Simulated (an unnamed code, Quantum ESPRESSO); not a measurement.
# Al(100) under a row of overlayers, part 5 of 7

Wanted: work-function changes of Al(100) along a row of adsorbates.

Quantum ESPRESSO 7.5; plane-wave DFT, PBEsol, GBRV ultrasoft pseudopotentials; geometry by the unnamed code with PAW datasets.

So far. Step 7 (Projected density of states, H overlayer): The atomic orbitals miss 1.5 % of the occupied states; for empty states the projections can miss much more. Step 8 (Geometry from the unnamed code, O overlayer): The relaxation lowers the energy by 20 meV an atom. Held were the atoms numbered 1, 2 and 3; the forces quoted are those on the free ones.

### Step 9. Ground state, O overlayer

Level of this step: plane-wave DFT, PBEsol, GBRV ultrasoft pseudopotentials (Quantum ESPRESSO 7.5).

Input file O.esm.in:

```
&control
  prefix = 'O.esm'
  outdir = './out'
  pseudo_dir = './pseudo'
  calculation = 'scf'
  tprnfor = .true.
/
&system
  ibrav = 0
  nat = 6
  ntyp = 2
  ecutwfc = 40
  ecutrho = 200
  occupations = 'smearing'
  smearing = 'mv'
  degauss = 0.02
  assume_isolated = 'esm'
  esm_bc = 'bc1'
/
&electrons
  conv_thr = 1e-07
  mixing_beta = 0.4
  electron_maxstep = 120
  mixing_mode = 'local-TF'
/
ATOMIC_SPECIES
  Al  26.9815  al_pbesol_v1.uspp.F.UPF
  O   15.9990  o_pbesol_v1.2.uspp.F.UPF
CELL_PARAMETERS angstrom
  2.86378246380000 0.00000000000000 0.00000000000000
  0.00000000000000 2.86378246380000 0.00000000000000
  0.00000000000000 0.00000000000000 27.10000000000000
ATOMIC_POSITIONS crystal
  Al  0.000000000000 0.000000000000 -0.165401566606
  Al  0.500000000000 0.500000000000 -0.090678319306
  Al  0.000000000000 0.000000000000 -0.015955072106
  Al  0.500000000000 0.500000000000 0.060408558779
  Al  0.000000000000 0.000000000000 0.143992794927
  O   0.500000000000 0.500000000000 0.165401566606
K_POINTS automatic
  8 8 1 0 0 0
```

Run with:

```bash
$ OMP_NUM_THREADS=1 mpirun -n 2 pw.x -nk 2 -in O.esm.in > O.esm.out
```

The program printed:

```text
[banner, memory and clock lines left out]
Program PWSCF v.7.5 starts

          URL

     Message from routine setup:
     using ibrav=0 with symmetry is DISCOURAGED, use correct ibrav instead

     G-vector sticks info

     bravais-lattice index     =            0
     lattice parameter (alat)  =       5.4118  a.u.
     unit-cell volume          =    1499.8435 (a.u.)^3
     number of atoms/cell      =            6
     number of atomic types    =            2
     number of electrons       =        21.00
     number of Kohn-Sham states=           15
     kinetic-energy cutoff     =      40.0000  Ry
     charge density cutoff     =     200.0000  Ry
     scf convergence threshold =      1.0E-07
     mixing beta               =       0.4000
     number of iterations used =            8  local-TF  mixing
     Exchange-correlation= SLA  PW   PSX  PSC
                           (   1   4  10   8   0   0   0)

     Effective Screening Medium Method
     Boundary Conditions: Vacuum-Slab-Vacuum
     total charge in unit cell        =   0.0000
     grid points for fit at edges     =        4

     celldm(1)=   5.411765  celldm(2)=   0.000000  celldm(3)=   0.000000
     celldm(4)=   0.000000  celldm(5)=   0.000000  celldm(6)=   0.000000

     crystal axes: (cart. coord. in units of alat)
               a(1) = (   1.000000   0.000000   0.000000 )
               a(2) = (   0.000000   1.000000   0.000000 )
               a(3) = (   0.000000   0.000000   9.463009 )

     reciprocal axes: (cart. coord. in units 2 pi/alat)
               b(1) = (  1.000000  0.000000  0.000000 )
               b(2) = (  0.000000  1.000000  0.000000 )
               b(3) = (  0.000000  0.000000  0.105675 )

     PseudoPot. # 1 for Al read from file:
     ./pseudo/al_pbesol_v1.uspp.F.UPF
     Pseudo is Ultrasoft + core correction, Zval =  3.0
     Generated by new atomic code, or converted to UPF format
     Using radial grid of  893 points,  3 beta functions with:
                l(1) =   0
                l(2) =   1
                l(3) =   2
     Q(r) pseudized with  8 coefficients,  rinner =    0.900   0.900   0.900
                                                       0.900   0.900

     PseudoPot. # 2 for O  read from file:
     ./pseudo/o_pbesol_v1.2.uspp.F.UPF
     Pseudo is Ultrasoft + core correction, Zval =  6.0
     Generated by new atomic code, or converted to UPF format
     Using radial grid of  737 points,  5 beta functions with:
                l(1) =   0
                l(2) =   0
                l(3) =   1
                l(4) =   1
                l(5) =   2
     Q(r) pseudized with  8 coefficients,  rinner =    0.900   0.900   0.900
                                                       0.900   0.900

     atomic species   valence    mass     pseudopotential
     Al                3.00    26.98150     Al( 1.00)
     O                 6.00    15.99900     O ( 1.00)

      8 Sym. Ops. (no inversion) found

   Cartesian axes

     site n.     atom                  positions (alat units)
         1        Al     tau(   1) = (   0.0000000   0.0000000  -1.5651966  )
         2        Al     tau(   2) = (   0.5000000   0.5000000  -0.8580898  )
         3        Al     tau(   3) = (   0.0000000   0.0000000  -0.1509830  )
         4        Al     tau(   4) = (   0.5000000   0.5000000   0.5716468  )
         5        Al     tau(   5) = (   0.0000000   0.0000000   1.3626052  )
         6        O      tau(   6) = (   0.5000000   0.5000000   1.5651966  )

     number of k points=    15  Marzari-Vanderbilt smearing, width (Ry)=  0.0200
                       cart. coord. in units 2pi/alat
        k(    1) = (   0.0000000   0.0000000   0.0000000), wk =   0.0312500
        k(    2) = (   0.0000000   0.1250000   0.0000000), wk =   0.1250000
        k(    3) = (   0.0000000   0.2500000   0.0000000), wk =   0.1250000
        k(    4) = (   0.0000000   0.3750000   0.0000000), wk =   0.1250000
        k(    5) = (   0.0000000  -0.5000000   0.0000000), wk =   0.0625000
        k(    6) = (   0.1250000   0.1250000   0.0000000), wk =   0.1250000
        k(    7) = (   0.1250000   0.2500000   0.0000000), wk =   0.2500000
        k(    8) = (   0.1250000   0.3750000   0.0000000), wk =   0.2500000
        k(    9) = (   0.1250000  -0.5000000   0.0000000), wk =   0.1250000
        k(   10) = (   0.2500000   0.2500000   0.0000000), wk =   0.1250000
        k(   11) = (   0.2500000   0.3750000   0.0000000), wk =   0.2500000
        k(   12) = (   0.2500000  -0.5000000   0.0000000), wk =   0.1250000
        k(   13) = (   0.3750000   0.3750000   0.0000000), wk =   0.1250000
        k(   14) = (   0.3750000  -0.5000000   0.0000000), wk =   0.1250000
        k(   15) = (  -0.5000000  -0.5000000   0.0000000), wk =   0.0312500

     Dense  grid:    71623 G-vectors     FFT dimensions: (  25,  25, 240)

     Smooth grid:    51267 G-vectors     FFT dimensions: (  24,  24, 216)

     Initial potential from superposition of free atoms

     starting charge      20.9882, renormalised to      21.0000

     negative rho (up, down):  2.118E-04 0.000E+00
     Starting wfcs are   24 randomized atomic wfcs

     Self-consistent Calculation

     iteration #  1     ecut=    40.00 Ry     beta= 0.40
     Davidson diagonalization with overlap
     ethr =  1.00E-02,  avg # of iterations =  4.7

     negative rho (up, down):  1.990E-06 0.000E+00

     total energy              =     -65.40980719 Ry
     estimated scf accuracy    <       0.57899591 Ry

     iteration #  2     ecut=    40.00 Ry     beta= 0.40
     Davidson diagonalization with overlap
     ethr =  2.76E-03,  avg # of iterations =  3.0

     total energy              =     -65.41742679 Ry
     estimated scf accuracy    <       0.23938781 Ry

     iteration #  3     ecut=    40.00 Ry     beta= 0.40
     Davidson diagonalization with overlap
     ethr =  1.14E-03,  avg # of iterations =  5.0

     total energy              =     -65.60745376 Ry
     estimated scf accuracy    <       0.19552293 Ry

     iteration #  4     ecut=    40.00 Ry     beta= 0.40
     Davidson diagonalization with overlap
     ethr =  9.31E-04,  avg # of iterations =  1.0

     total energy              =     -65.52428698 Ry
     estimated scf accuracy    <       0.31032606 Ry

     iteration #  5     ecut=    40.00 Ry     beta= 0.40
     Davidson diagonalization with overlap
     ethr =  9.31E-04,  avg # of iterations =  2.9

     negative rho (up, down):  9.372E-06 0.000E+00

     total energy              =     -65.57311712 Ry
     estimated scf accuracy    <       0.04536772 Ry

[...]
estimated scf accuracy    <       0.00038518 Ry

     iteration # 19     ecut=    40.00 Ry     beta= 0.40
     Davidson diagonalization with overlap
     c_bands:  1 eigenvalues not converged
     c_bands:  1 eigenvalues not converged
     c_bands:  1 eigenvalues not converged
     ethr =  1.83E-06,  avg # of iterations =  9.7

     negative rho (up, down):  3.442E-04 0.000E+00

     total energy              =     -65.58609210 Ry
     estimated scf accuracy    <       0.00026069 Ry

     iteration # 20     ecut=    40.00 Ry     beta= 0.40
     Davidson diagonalization with overlap
     c_bands:  1 eigenvalues not converged
     ethr =  1.24E-06,  avg # of iterations =  3.7

     negative rho (up, down):  6.055E-04 0.000E+00

     total energy              =     -65.58612965 Ry
     estimated scf accuracy    <       0.00017842 Ry

     iteration # 21     ecut=    40.00 Ry     beta= 0.40
     Davidson diagonalization with overlap
     c_bands:  1 eigenvalues not converged
     c_bands:  1 eigenvalues not converged
     ethr =  8.50E-07,  avg # of iterations =  7.3

     negative rho (up, down):  1.113E-04 0.000E+00

     total energy              =     -65.58600878 Ry
     estimated scf accuracy    <       0.00006800 Ry

     iteration # 22     ecut=    40.00 Ry     beta= 0.40
     Davidson diagonalization with overlap
     ethr =  3.24E-07,  avg # of iterations =  6.3

     negative rho (up, down):  8.809E-05 0.000E+00

     total energy              =     -65.58601419 Ry
     estimated scf accuracy    <       0.00004297 Ry

     iteration # 23     ecut=    40.00 Ry     beta= 0.40
     Davidson diagonalization with overlap
     ethr =  2.05E-07,  avg # of iterations =  3.4

     negative rho (up, down):  2.383E-04 0.000E+00

     total energy              =     -65.58597491 Ry
     estimated scf accuracy    <       0.00000557 Ry

     iteration # 24     ecut=    40.00 Ry     beta= 0.40
     Davidson diagonalization with overlap
     ethr =  2.65E-08,  avg # of iterations = 11.7

     negative rho (up, down):  2.202E-04 0.000E+00

     total energy              =     -65.58595806 Ry
     estimated scf accuracy    <       0.00009608 Ry

     iteration # 25     ecut=    40.00 Ry     beta= 0.40
     Davidson diagonalization with overlap
     ethr =  2.65E-08,  avg # of iterations =  6.6

     negative rho (up, down):  2.461E-04 0.000E+00

     total energy              =     -65.58595966 Ry
     estimated scf accuracy    <       0.00000532 Ry

     iteration # 26     ecut=    40.00 Ry     beta= 0.40
     Davidson diagonalization with overlap
     ethr =  2.54E-08,  avg # of iterations =  1.0

     negative rho (up, down):  2.783E-04 0.000E+00

     total energy              =     -65.58594109 Ry
     estimated scf accuracy    <       0.00000437 Ry

     iteration # 27     ecut=    40.00 Ry     beta= 0.40
     Davidson diagonalization with overlap
     ethr =  2.08E-08,  avg # of iterations =  3.3

     negative rho (up, down):  2.855E-04 0.000E+00

     total energy              =     -65.58593947 Ry
     estimated scf accuracy    <       0.00000073 Ry

     iteration # 28     ecut=    40.00 Ry     beta= 0.40
     Davidson diagonalization with overlap
     c_bands:  1 eigenvalues not converged
     ethr =  3.46E-09,  avg # of iterations =  8.4

     negative rho (up, down):  2.924E-04 0.000E+00

     End of self-consistent calculation

          k = 0.0000 0.0000 0.0000 (  6479 PWs)   bands (ev):

   -24.6160 -14.7136 -13.6704 -12.1603 -10.3857  -8.8815  -8.8815  -8.2074
    -6.6054  -4.5003  -2.3361  -0.6488  -0.3715   0.2413   0.6435

          k = 0.0000 0.1250 0.0000 (  6455 PWs)   bands (ev):

   -24.5134 -14.4345 -13.4063 -11.9376 -10.2113  -9.6836  -8.8250  -7.9750
    -6.2686  -3.9527  -2.0761  -1.5515  -0.5867  -0.3958  -0.1125

          k = 0.0000 0.2500 0.0000 (  6429 PWs)   bands (ev):

   -24.2497 -13.6059 -12.6828 -11.6551 -10.7567  -9.4710  -8.6843  -7.3697
    -5.5277  -4.8867  -3.8277  -2.8186  -2.2129  -1.3171  -0.1353

          k = 0.0000 0.3750 0.0000 (  6409 PWs)   bands (ev):

   -23.9581 -12.9164 -12.1557 -11.1163  -9.9354  -8.5427  -8.5366  -7.8022
    -6.7365  -6.3140  -5.0105  -4.2515  -2.8414  -1.4256  -0.4717

          k = 0.0000-0.5000 0.0000 (  6386 PWs)   bands (ev):

   -23.8274 -13.2848 -10.3570 -10.2527  -9.7657  -9.1198  -8.6952  -8.4731
    -7.3385  -6.8502  -5.2913  -4.4924  -3.0493  -2.2015   0.1231

          k = 0.1250 0.1250 0.0000 (  6443 PWs)   bands (ev):

   -24.4135 -14.1561 -13.1448 -11.7228 -10.0781  -9.6564  -9.4482  -7.7539
    -5.9809  -3.4559  -1.8493  -1.7733  -0.8528  -0.4661  -0.1440

          k = 0.1250 0.2500 0.0000 (  6443 PWs)   bands (ev):

   -24.1567 -13.3309 -12.4439 -11.4815 -10.5676  -9.4157  -9.2190  -7.1528
    -5.2708  -4.6557  -3.5989  -2.4372  -1.9678  -1.0425  -0.2234

          k = 0.1250 0.3750 0.0000 (  6409 PWs)   bands (ev):

   -23.8737 -12.7488 -11.8866 -10.8719  -9.7863  -9.1171  -8.3296  -7.5412
    -6.4815  -6.0845  -4.7584  -3.9951  -2.5810  -1.1276  -0.2119

          k = 0.1250-0.5000 0.0000 (  6384 PWs)   bands (ev):

   -23.7471 -13.1133 -10.1317  -9.9821  -9.6210  -9.0036  -8.8564  -8.4664
    -7.0800  -6.6153  -5.0453  -4.2413  -2.8021  -1.9214   0.1302

          k = 0.2500 0.2500 0.0000 (  6428 PWs)   bands (ev):

   -23.9189 -12.5279 -11.8893 -11.0311 -10.5791  -9.9092  -8.6532  -6.5434
    -4.5677  -4.4459  -3.3945  -3.0180  -2.1046  -1.7505  -1.5309

          k = 0.2500 0.3750 0.0000 (  6392 PWs)   bands (ev):

   -23.6587 -12.3125 -11.0912 -10.6359  -9.9821  -9.0983  -7.6924  -6.7802
    -5.7409  -5.4369  -4.0345  -3.3012  -2.2914  -1.9293  -1.4472

          k = 0.2500-0.5000 0.0000 (  6338 PWs)   bands (ev):

   -23.5431 -12.6533 -10.4797  -9.3082  -9.1760  -8.9092  -8.0740  -7.7776
    -6.3183  -5.9257  -4.3394  -3.5580  -2.1507  -1.2466  -1.1816

          k = 0.3750 0.3750 0.0000 (  6394 PWs)   bands (ev):

   -23.4254 -11.9129 -11.4970  -9.7315  -9.0212  -8.2728  -6.6006  -6.0083
    -4.9388  -4.7962  -4.3480  -3.5355  -3.2562  -2.8305  -1.8642

          k = 0.3750-0.5000 0.0000 (  6362 PWs)   bands (ev):

   -23.3225 -12.1023 -11.4519  -8.6678  -7.8653  -7.7928  -6.8075  -6.6020
    -5.1418  -4.8180  -3.7345  -3.3372  -3.2497  -2.6866  -2.4988

          k =-0.5000-0.5000 0.0000 (  6344 PWs)   bands (ev):

   -23.2254 -11.8346 -11.8346  -8.4314  -6.5297  -6.5297  -5.4553  -5.4553
    -5.3160  -5.1295  -4.7648  -3.8442  -3.7632  -3.7632  -3.4276

     the Fermi energy is    -4.1124 ev

!    total energy              =     -65.58593775 Ry
     estimated scf accuracy    <       0.00000009 Ry
     smearing contrib. (-TS)   =       0.00008317 Ry
     internal energy E=F+TS    =     -65.58602092 Ry

     The total energy is F=E-TS. E is the sum of the following terms:
     one-electron contribution =    1364.18903314 Ry
     hartree contribution      =    -679.93996135 Ry
     xc contribution           =     -28.23268503 Ry
     ewald contribution        =    -721.60240768 Ry

     convergence has been achieved in  28 iterations

     negative rho (up, down):  2.924E-04 0.000E+00

     Forces acting on atoms (cartesian axes, Ry/au):

     atom    1 type  1   force =     0.00000000    0.00000000   -0.00162281
     atom    2 type  1   force =     0.00000000    0.00000000    0.01340931
     atom    3 type  1   force =     0.00000000    0.00000000   -0.00747437
     atom    4 type  1   force =     0.00000000    0.00000000   -0.00100536
     atom    5 type  1   force =     0.00000000    0.00000000    0.00150649
     atom    6 type  2   force =     0.00000000    0.00000000   -0.00473261

     Total force =     0.016248     Total SCF correction =     0.000563

     XML data file, charge density, pseudopotentials, collected wavefunctions

Note: The following floating-point exceptions are signalling: IEEE_DIVIDE_BY_ZERO IEEE_UNDERFLOW_FLAG
Note: The following floating-point exceptions are signalling: IEEE_DIVIDE_BY_ZERO IEEE_UNDERFLOW_FLAG
```

This step gave:

- free energy: -892.3421 eV
- Fermi energy: -4.112 eV
- vacuum line at the lower end of the cell, over the Fermi level: 4.334 eV
- vacuum line at the upper end of the cell, over the Fermi level: 3.891 eV

The potential energy, planar mean oscillates, so the rows of the table below give means over windows of 2.03 Å about each position, cut where the curve ends. Its maxima inside the range that stand out by 2 % of the span (Å: eV): -3.5: -2.00, -1.5: -1.77, 0.6: -1.60, 2.7: -0.620. Its minima: -4.5: -11.4, -2.5: -11.5, -0.5: -11.5, 1.6: -11.5, 4.3: -16.9.

Electrostatic potential energy of an electron; zero at the Fermi level. The potential energy, planar mean by z; means over each step:

```
 z (Å)  potential energy, planar mean (eV)
-12.54                                4.33
-10.51                                4.33
 -8.48                                4.33
 -6.45                                3.48
 -4.42                               -6.26
 -2.39                               -6.49
 -0.36                               -6.41
  1.67                               -6.32
  3.70                               -9.71
  5.73                                1.76
  7.76                                3.89
  9.79                                3.89
 11.82                                3.89
```

The covered face stands at 3.89 eV against 4.24 eV when clean.

Inside the slab this potential holds the local part of the pseudopotentials, which can be repulsive at the nuclei; only its value in the vacuum has a meaning of its own.

### Step 10. Projected density of states, O overlayer

Input file O.pdos.in:

```
&projwfc
  prefix = 'O.esm'
  outdir = './out'
  filpdos = 'O.pdos'
  Emin = -12.112
  Emax = -0.112
  DeltaE = 0.1
  ngauss = 0
  degauss = 0.01
/
```

Run with:

```bash
$ OMP_NUM_THREADS=1 mpirun -n 2 projwfc.x -in O.pdos.in > O.pdos.out
```

The program printed:

```text
[banner, memory and clock lines left out]
Program PROJWFC v.7.5 starts

          URL

     ./out/O.esm.save/

     IMPORTANT: XC functional enforced from input :
     Exchange-correlation= PBESOL
                           (   1   4  10   8   0   0   0)
     Any further DFT definition will be discarded
     Please, verify this is what you really want

     negative rho (up, down):  2.924E-04 0.000E+00

     Gaussian broadening (read from input): ngauss,degauss=   0    0.010000

     Calling projwave ....

  Problem Sizes
  natomwfc =           24
  nbnd     =           15
  nkstot   =           15
  npwx     =         3298
  nkb      =           58

     Atomic states used for projection
     (read from pseudopotential files):

     state #   1: atom   1 (Al ), wfc  1 (l=0 m= 1)
     state #   2: atom   1 (Al ), wfc  2 (l=1 m= 1)
     state #   3: atom   1 (Al ), wfc  2 (l=1 m= 2)
     state #   4: atom   1 (Al ), wfc  2 (l=1 m= 3)
     state #   5: atom   2 (Al ), wfc  1 (l=0 m= 1)
     state #   6: atom   2 (Al ), wfc  2 (l=1 m= 1)
     state #   7: atom   2 (Al ), wfc  2 (l=1 m= 2)
     state #   8: atom   2 (Al ), wfc  2 (l=1 m= 3)
     state #   9: atom   3 (Al ), wfc  1 (l=0 m= 1)
     state #  10: atom   3 (Al ), wfc  2 (l=1 m= 1)
     state #  11: atom   3 (Al ), wfc  2 (l=1 m= 2)
     state #  12: atom   3 (Al ), wfc  2 (l=1 m= 3)
     state #  13: atom   4 (Al ), wfc  1 (l=0 m= 1)
     state #  14: atom   4 (Al ), wfc  2 (l=1 m= 1)
     state #  15: atom   4 (Al ), wfc  2 (l=1 m= 2)
     state #  16: atom   4 (Al ), wfc  2 (l=1 m= 3)
     state #  17: atom   5 (Al ), wfc  1 (l=0 m= 1)
     state #  18: atom   5 (Al ), wfc  2 (l=1 m= 1)
     state #  19: atom   5 (Al ), wfc  2 (l=1 m= 2)
     state #  20: atom   5 (Al ), wfc  2 (l=1 m= 3)
     state #  21: atom   6 (O  ), wfc  1 (l=0 m= 1)
     state #  22: atom   6 (O  ), wfc  2 (l=1 m= 1)
     state #  23: atom   6 (O  ), wfc  2 (l=1 m= 2)
     state #  24: atom   6 (O  ), wfc  2 (l=1 m= 3)

[... projections of each state ...]
Lowdin Charges:

     Atom #   1: total charge =   2.9505, s =  1.1150,
     Atom #   1: total charge =   2.9505, p =  1.8355, pz=  0.5696, px=  0.6330, py=  0.6330,
     Atom #   2: total charge =   2.9674, s =  0.9265,
     Atom #   2: total charge =   2.9674, p =  2.0409, pz=  0.6743, px=  0.6833, py=  0.6833,
     Atom #   3: total charge =   2.9679, s =  0.9461,
     Atom #   3: total charge =   2.9679, p =  2.0218, pz=  0.6643, px=  0.6788, py=  0.6788,
     Atom #   4: total charge =   2.9700, s =  0.9700,
     Atom #   4: total charge =   2.9700, p =  1.9999, pz=  0.6487, px=  0.6756, py=  0.6756,
     Atom #   5: total charge =   2.1208, s =  0.7294,
     Atom #   5: total charge =   2.1208, p =  1.3915, pz=  0.5020, px=  0.4447, py=  0.4447,
     Atom #   6: total charge =   6.7503, s =  1.7372,
     Atom #   6: total charge =   6.7503, p =  5.0131, pz=  1.8027, px=  1.6052, py=  1.6052,
     Spilling Parameter:   0.0130

Note: The following floating-point exceptions are signalling: IEEE_DIVIDE_BY_ZERO IEEE_UNDERFLOW_FLAG
Note: The following floating-point exceptions are signalling: IEEE_DIVIDE_BY_ZERO IEEE_UNDERFLOW_FLAG
```

Read from the output:

| Item | Value |
| --- | --- |
| spilling of the projection | 0.013 |

Projected DOS an atom over height of the atomic layer and energy from the Fermi level. Columns are the atomic layers from the bottom up.

Ten even steps from '_' (0.02 states/eV) to '@' (1.69 states/eV), each cell a mean:
```
::....__::__
--::::::..__
::....--..__
--..::....__
::----::..__
--..::::..__
::......____
::....::____
--..::::__..
::--::--____
..__....__..
::----::__..
........__..
........__##
........__@@
........__%%
..::::....**
........__::
______..::**
........__..
________..==
..::......--
```
Columns: height of the atomic layer (Å) from -4.48 to 4.48 (not evenly spaced); rows upwards: energy from the Fermi level (eV) from -8.00 to 1.40.

The atomic orbitals miss 1.3 % of the occupied states; for empty states the projections can miss much more.

(Part 5 of 7 ends here.)

[Logs are printed without paths, hosts, clocks, repeated set-up lines and the standing remarks that a program may print on its own settings, such as how far it seeks lower states.]

[Hosts, paths, dates, database ids (printed as entryN), source tags and the programs' standing remarks are cut or masked in the printed files.]

[Maps of the electrostatic potential energy from the unnamed code leave out the sawtooth potential of an applied field or a dipole correction, so their vacuum need not be flat; planar profiles and work functions include it.]
